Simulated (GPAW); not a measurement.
# Work function of 2H-NbSSe monolayer at several levels, part 2 of 2

Aim: the work function of both faces of 2H-NbSSe monolayer, and its spread over functionals and bases.

GPAW 26.7.0; GPAW, PAW setups; layer in a repeated cell with vacuum, relaxation of atoms and in-plane cell (the session's first sound run).

So far, upper work function (eV): step 3 (the slab's potential, PBE, GPAW) 5.86; step 4 (RPBE) 5.77; step 5 (LDA) 6.09.

## 6. OptPBE vdW: xc = "optPBE-vdW"

Level of this step: GPAW, PAW setups; slab in vacuum (GPAW).

The same geometry under optPBE-vdW, to see how far the functional moves the levels against the vacuum (the van der Waals functionals take revPBE setups).

Contents of run.py:

```python
import json
import numpy as np
from ase import Atoms
from gpaw import GPAW, PW

slab = Atoms(
    ['Se', 'Nb', 'S'],
    positions=[
        [0.00000, 1.96903, 7.00000],
        [-0.00000, -0.00000, 8.72835],
        [0.00000, 1.96903, 10.22757]],
    cell=[[3.41046, -0.0, 0.0], [-1.70523, 2.95355, 0.0], [0.0, 0.0, 17.2276]],
    pbc=[True, True, False])

slab.calc = GPAW(mode=PW(400), xc='optPBE-vdW', kpts={'size': (9, 9, 1), 'gamma': True},
                 occupations={'name': 'fermi-dirac', 'width': 0.05}, nbands='160%',
                 convergence={'density': 1e-05}, maxiter=200,
                 poissonsolver={'dipolelayer': 'xy'},
                 symmetry={'tolerance': 1e-3}, txt='slab.txt')
result = {}
energy = slab.get_potential_energy()
fermi = slab.calc.get_fermi_level()
v = slab.calc.get_electrostatic_potential().mean((0, 1)) - fermi
n = slab.calc.get_pseudo_density().mean((0, 1))
L = slab.cell[2, 2]
z = np.arange(len(v)) * L / len(v)
low, high = slab.positions[:, 2].min(), slab.positions[:, 2].max()
below, above = np.interp([low - 4.8, high + 4.8], z, v)
slopes = [np.interp(x, z, np.gradient(v, z)) for x in (low - 4.8, high + 4.8)]
eps = np.array([[slab.calc.get_eigenvalues(k, s) for k in range(len(slab.calc.get_ibz_k_points()))]
                for s in range(slab.calc.get_number_of_spins())]) - fermi
top, bottom = eps[eps < 0].max(), eps[eps > 0].min()
dipole = slab.get_dipole_moment()[2]
print(f'energy {energy:.4f} eV, Fermi level {fermi:.4f} eV, dipole {dipole:.5f} e A')
print(f'potential 4.8 A off the faces, from the Fermi level: lower {below:.4f} eV, upper {above:.4f} eV')
print(f'slope of the potential there: lower {slopes[0]:.5f}, upper {slopes[1]:.5f} eV/A')
print(f'nearest levels on the mesh: {top:.4f} and {bottom:.4f} eV')
print('magnetic moment', round(slab.get_magnetic_moment(), 3))
result.update(energy=energy, fermi=fermi, dipole=dipole, below=below, above=above, slopes=slopes, edges=[top, bottom],
              z=z.tolist(), v=v.tolist(), n=n.tolist(), positions=slab.positions.tolist(),
              forces=slab.get_forces(apply_constraint=False).tolist(), moments=slab.get_magnetic_moments().tolist())
json.dump(result, open('result.json', 'w'))
```

The run is started by

```console
OMP_NUM_THREADS=1 OPENBLAS_NUM_THREADS=1 python run.py
```

Log:

```text
energy -51.3644 eV, Fermi level -1.3675 eV, dipole -0.01286 e A
potential 4.8 A off the faces, from the Fermi level: lower 5.8355 eV, upper 6.0672 eV
slope of the potential there: lower -0.00017, upper 0.00007 eV/A
nearest levels on the mesh: -0.0963 and 0.0598 eV
magnetic moment 0.0
```

The job ended after 13 s (1 thread of Intel Xeon 6975P-C (Granite Rapids), shared host; peak memory 0.29 GiB).

Numbers from this step:

| Quantity | Value |
| --- | --- |
| dipole along the normal | -0.01286 e·Å |
| levels nearest the Fermi level on the mesh | -0.09628, 0.05981 eV from the Fermi level |
| upper work function | 6.067 eV |
| lower work function | 5.836 eV |

The electrostatic potential energy of an electron (without an applied field's), less the Fermi level, planar mean by z:

z (Å), electrostatic potential energy of an electron (without an applied field's), less the Fermi level, planar mean (eV) and a bar from the least value:
```
      0.0        6.0 ##############################
      0.5        5.8 ##############################
      1.0        5.8 ##############################
      1.5        5.8 ##############################
      2.0        5.8 ##############################
      2.5        5.8 ##############################
      3.0        5.8 ##############################
      3.5        5.8 ##############################
      4.0        5.8 ##############################
      4.5        5.8 ##############################
      5.0        5.7 ##############################
      5.5        5.2 #############################
      6.0        3.2 ##########################
      6.5       -5.0 ################
      7.0      -18.4 
      7.5       -7.1 ##############
      8.0       -5.4 ################
      8.5      -16.5 ##
      9.0      -15.6 ###
      9.5       -6.1 ###############
     10.0      -12.4 #######
     10.5       -9.5 ###########
     11.0        2.1 #########################
     11.5        5.2 #############################
     12.0        5.9 ##############################
     12.5        6.0 ##############################
     13.0        6.1 ##############################
     13.5        6.1 ##############################
     14.0        6.1 ##############################
     14.5        6.1 ##############################
     15.0        6.1 ##############################
     15.5        6.1 ##############################
     16.0        6.1 ##############################
     16.5        6.1 ##############################
     17.0        6.0 ##############################
```

The upper face's work function is 6.067 eV, against 5.860 eV in the first plane-wave PBE run at this geometry.

## 7. Self-consistent run: xc = "vdW-DF2"

The same geometry under vdW-DF2, to see how far the functional moves the levels against the vacuum (the van der Waals functionals take revPBE setups).

Edit run.py of step 6 so:

```diff
@@ -14,3 +14,3 @@
 
-slab.calc = GPAW(mode=PW(400), xc='optPBE-vdW', kpts={'size': (9, 9, 1), 'gamma': True},
+slab.calc = GPAW(mode=PW(400), xc='vdW-DF2', kpts={'size': (9, 9, 1), 'gamma': True},
                  occupations={'name': 'fermi-dirac', 'width': 0.05}, nbands='160%',
```

Log:

```text
energy -194.0680 eV, Fermi level -1.3972 eV, dipole -0.01386 e A
potential 4.8 A off the faces, from the Fermi level: lower 5.9301 eV, upper 6.1799 eV
slope of the potential there: lower -0.00041, upper 0.00014 eV/A
nearest levels on the mesh: -0.1062 and 0.0626 eV
magnetic moment 0.0
```

Elapsed: 14 s, on 1 thread; peak memory 0.29 GiB.

This step gave:

```
dipole along the normal                    : -0.01386 e·Å
levels nearest the Fermi level on the mesh : -0.1062, 0.06262 eV from the Fermi level
upper work function                        : 6.180 eV
lower work function                        : 5.930 eV
```

The upper face's work function is 6.180 eV, against 5.860 eV in the first plane-wave PBE run at this geometry.

## 8. Self-consistent run: xc = "revPBE"

The same geometry under revPBE, to see how far the functional moves the levels against the vacuum.

Edit run.py of step 7 so:

```diff
@@ -14,3 +14,3 @@
 
-slab.calc = GPAW(mode=PW(400), xc='vdW-DF2', kpts={'size': (9, 9, 1), 'gamma': True},
+slab.calc = GPAW(mode=PW(400), xc='revPBE', kpts={'size': (9, 9, 1), 'gamma': True},
                  occupations={'name': 'fermi-dirac', 'width': 0.05}, nbands='160%',
```

Log:

```text
energy -19.8579 eV, Fermi level -1.1399 eV, dipole -0.01330 e A
potential 4.8 A off the faces, from the Fermi level: lower 5.5298 eV, upper 5.7695 eV
slope of the potential there: lower -0.00014, upper 0.00006 eV/A
nearest levels on the mesh: -0.0871 and 0.0585 eV
magnetic moment 0.0
```

The job ended after 7.7 s (1 thread; peak memory 0.18 GiB).

Numbers from this step:

```yaml
dipole_along_the_normal: -0.01330 e·Å
levels_nearest_the_fermi_level_on_the_mesh: -0.08710, 0.05853 eV from the Fermi level
upper_work_function: 5.769 eV
lower_work_function: 5.530 eV
```

The upper face's work function is 5.769 eV, against 5.860 eV in the first plane-wave PBE run at this geometry.

## 9. Real-space grid: mode = "fd"

A real-space grid is a second complete basis, so it checks the plane-wave result.

Edit run.py of step 8 so:

```diff
@@ -3,3 +3,3 @@
 from ase import Atoms
-from gpaw import GPAW, PW
+from gpaw import GPAW
 
@@ -14,3 +14,3 @@
 
-slab.calc = GPAW(mode=PW(400), xc='revPBE', kpts={'size': (9, 9, 1), 'gamma': True},
+slab.calc = GPAW(mode='fd', h=0.18, xc='PBE', kpts={'size': (9, 9, 1), 'gamma': True},
                  occupations={'name': 'fermi-dirac', 'width': 0.05}, nbands='160%',
```

Log:

```text
energy -20.7828 eV, Fermi level -5.7466 eV, dipole -0.01261 e A
potential 4.8 A off the faces, from the Fermi level: lower 5.6333 eV, upper 5.8598 eV
slope of the potential there: lower -0.00010, upper 0.00004 eV/A
nearest levels on the mesh: -0.0882 and 0.0593 eV
magnetic moment 0.0
```

Elapsed: 31 s, on 1 thread; peak memory 0.33 GiB.

Numbers from this step:

```
dipole along the normal                    : -0.01261 e·Å
levels nearest the Fermi level on the mesh : -0.08816, 0.05926 eV from the Fermi level
upper work function                        : 5.860 eV
lower work function                        : 5.633 eV
```

The upper face's work function is 5.860 eV, against 5.860 eV in the first plane-wave PBE run at this geometry.

## 10. Atomic orbitals: mode = "lcao"

Atom-centred orbitals end a few angstrom from the surface, which tests how much the density's tail matters.

Edit run.py of step 9 so:

```diff
@@ -14,4 +14,4 @@
 
-slab.calc = GPAW(mode='fd', h=0.18, xc='PBE', kpts={'size': (9, 9, 1), 'gamma': True},
-                 occupations={'name': 'fermi-dirac', 'width': 0.05}, nbands='160%',
+slab.calc = GPAW(mode='lcao', basis='dzp', h=0.18, xc='PBE', kpts={'size': (9, 9, 1), 'gamma': True},
+                 occupations={'name': 'fermi-dirac', 'width': 0.05}, nbands='120%',
                  convergence={'density': 1e-05}, maxiter=200,
```

Log:

```text
energy -19.9306 eV, Fermi level -5.7779 eV, dipole -0.01383 e A
potential 4.8 A off the faces, from the Fermi level: lower 5.6537 eV, upper 5.9021 eV
slope of the potential there: lower 0.00000, upper 0.00000 eV/A
nearest levels on the mesh: -0.0936 and 0.0649 eV
magnetic moment 0.0
```

Elapsed: 58 s, on 1 thread; peak memory 0.25 GiB.

This step gave:

| Property | Result |
| --- | --- |
| dipole along the normal | -0.01383 e·Å |
| levels nearest the Fermi level on the mesh | -0.09361, 0.06489 eV from the Fermi level |
| upper work function | 5.902 eV |
| lower work function | 5.654 eV |

The upper face's work function is 5.902 eV, against 5.860 eV in the first plane-wave PBE run at this geometry.

## 11. All levels side by side

Times are for 1 thread of Intel Xeon 6975P-C (Granite Rapids), shared host. Results by setting:

```
no.         run  upper work function (eV)  lower work function (eV)   time  memory (GiB)
  1          pw                     5.860                     5.633  7.6 s          0.18
  2        RPBE                     5.771                     5.527  7.7 s          0.18
  3         LDA                     6.091                     5.914  7.9 s          0.17
  4  optPBE vdW                     6.067                     5.836   13 s          0.29
  5     vdW DF2                     6.180                     5.930   14 s          0.29
  6      revPBE                     5.769                     5.530  7.7 s          0.18
  7          fd                     5.860                     5.633   31 s          0.33
  8        lcao                     5.902                     5.654   58 s          0.25
```

## 12. Side by side

Results and costs are gathered.

This step: comparison of work functions, dipole and cost (GPAW 26.7.0).

Ladder, by row:

```
      step  code  work function, upper (eV)  work function, lower (eV)  dipole (e Å)  wall time (s)  peak memory (GiB)  threads
        pw  GPAW                       5.86                      5.633      -0.01259            7.6               0.18        1
      RPBE  GPAW                      5.771                      5.527      -0.01356           7.67               0.18        1
       LDA  GPAW                      6.091                      5.914     -0.009783           7.86               0.17        1
optPBE-vdW  GPAW                      6.067                      5.836      -0.01286          13.25               0.29        1
   vdW-DF2  GPAW                       6.18                       5.93      -0.01386          13.84               0.29        1
    revPBE  GPAW                      5.769                       5.53       -0.0133           7.68               0.18        1
        fd  GPAW                       5.86                      5.633      -0.01261          30.83               0.33        1
      lcao  GPAW                      5.902                      5.654      -0.01383          57.64               0.25        1
```

## 13. A changed run

One more run, with changed settings.

This step: GPAW, PAW setups; slab in vacuum (GPAW 26.7.0).

Edit run.py of step 10 so:

```diff
@@ -3,3 +3,3 @@
 from ase import Atoms
-from gpaw import GPAW
+from gpaw import GPAW, PW
 
@@ -14,5 +14,5 @@
 
-slab.calc = GPAW(mode='lcao', basis='dzp', h=0.18, xc='PBE', kpts={'size': (9, 9, 1), 'gamma': True},
-                 occupations={'name': 'fermi-dirac', 'width': 0.05}, nbands='120%',
-                 convergence={'density': 1e-05}, maxiter=200,
+slab.calc = GPAW(mode=PW(400), xc='PBE', kpts={'size': (9, 9, 1), 'gamma': True},
+                 occupations={'name': 'fermi-dirac', 'width': 1.0}, nbands='160%',
+                 convergence={'density': 1e-05}, maxiter=100,
                  poissonsolver={'dipolelayer': 'xy'},
```

Log:

```text
energy -20.6118 eV, Fermi level -0.7500 eV, dipole -0.01790 e A
potential 4.8 A off the faces, from the Fermi level: lower 5.2099 eV, upper 5.5377 eV
slope of the potential there: lower -0.02768, upper 0.02041 eV/A
nearest levels on the mesh: -0.0760 and 0.1253 eV
magnetic moment 0.0
```

The job ended after 8.1 s (1 thread; peak memory 0.18 GiB).

The run finished. A setting was moved off its sound value on purpose, so it serves as a test and not as the result.

The fault put into the input: a smearing of electronvolts (width = 1.0).

Side by side:

```
                     quantity   this run  sound run  difference
dipole along the normal (e·Å)  -0.017903  -0.012594    -0.00531
```

## 14. Results

| Item | Value |
| --- | --- |
| work function, upper and lower face | 5.860 and 5.633 eV |
| dipole along the normal | -0.0126 e Å |

In words: With plane waves and PBE the work function is 5.86 eV on the upper face and 5.63 eV on the lower. The two faces differ by 0.23 eV, the step that the slab's dipole makes (e p/(ε0 A) gives 0.23 eV), so the dipole layer is needed. Over the sound runs of the table the upper face's work function spans 5.769 (revPBE) to 6.180 eV (vdW-DF2). The relaxation of atoms and cell ran in a fully periodic cell without the dipole layer, so the atoms of this polar layer felt a small spurious field. The cell holds an odd number of electrons, so without spin polarisation it must come out metallic and without a moment, whatever its true state. The layer's cell and atoms come from the relaxation; spin-orbit coupling and temperature are left out.

[Logs are printed without paths, hosts, clocks, repeated set-up lines and the standing remarks that a program may print on its own settings, such as how far it seeks lower states.]

[Hosts, paths, dates, database ids (printed as entryN), source tags and the programs' standing remarks are cut or masked in the printed files.]
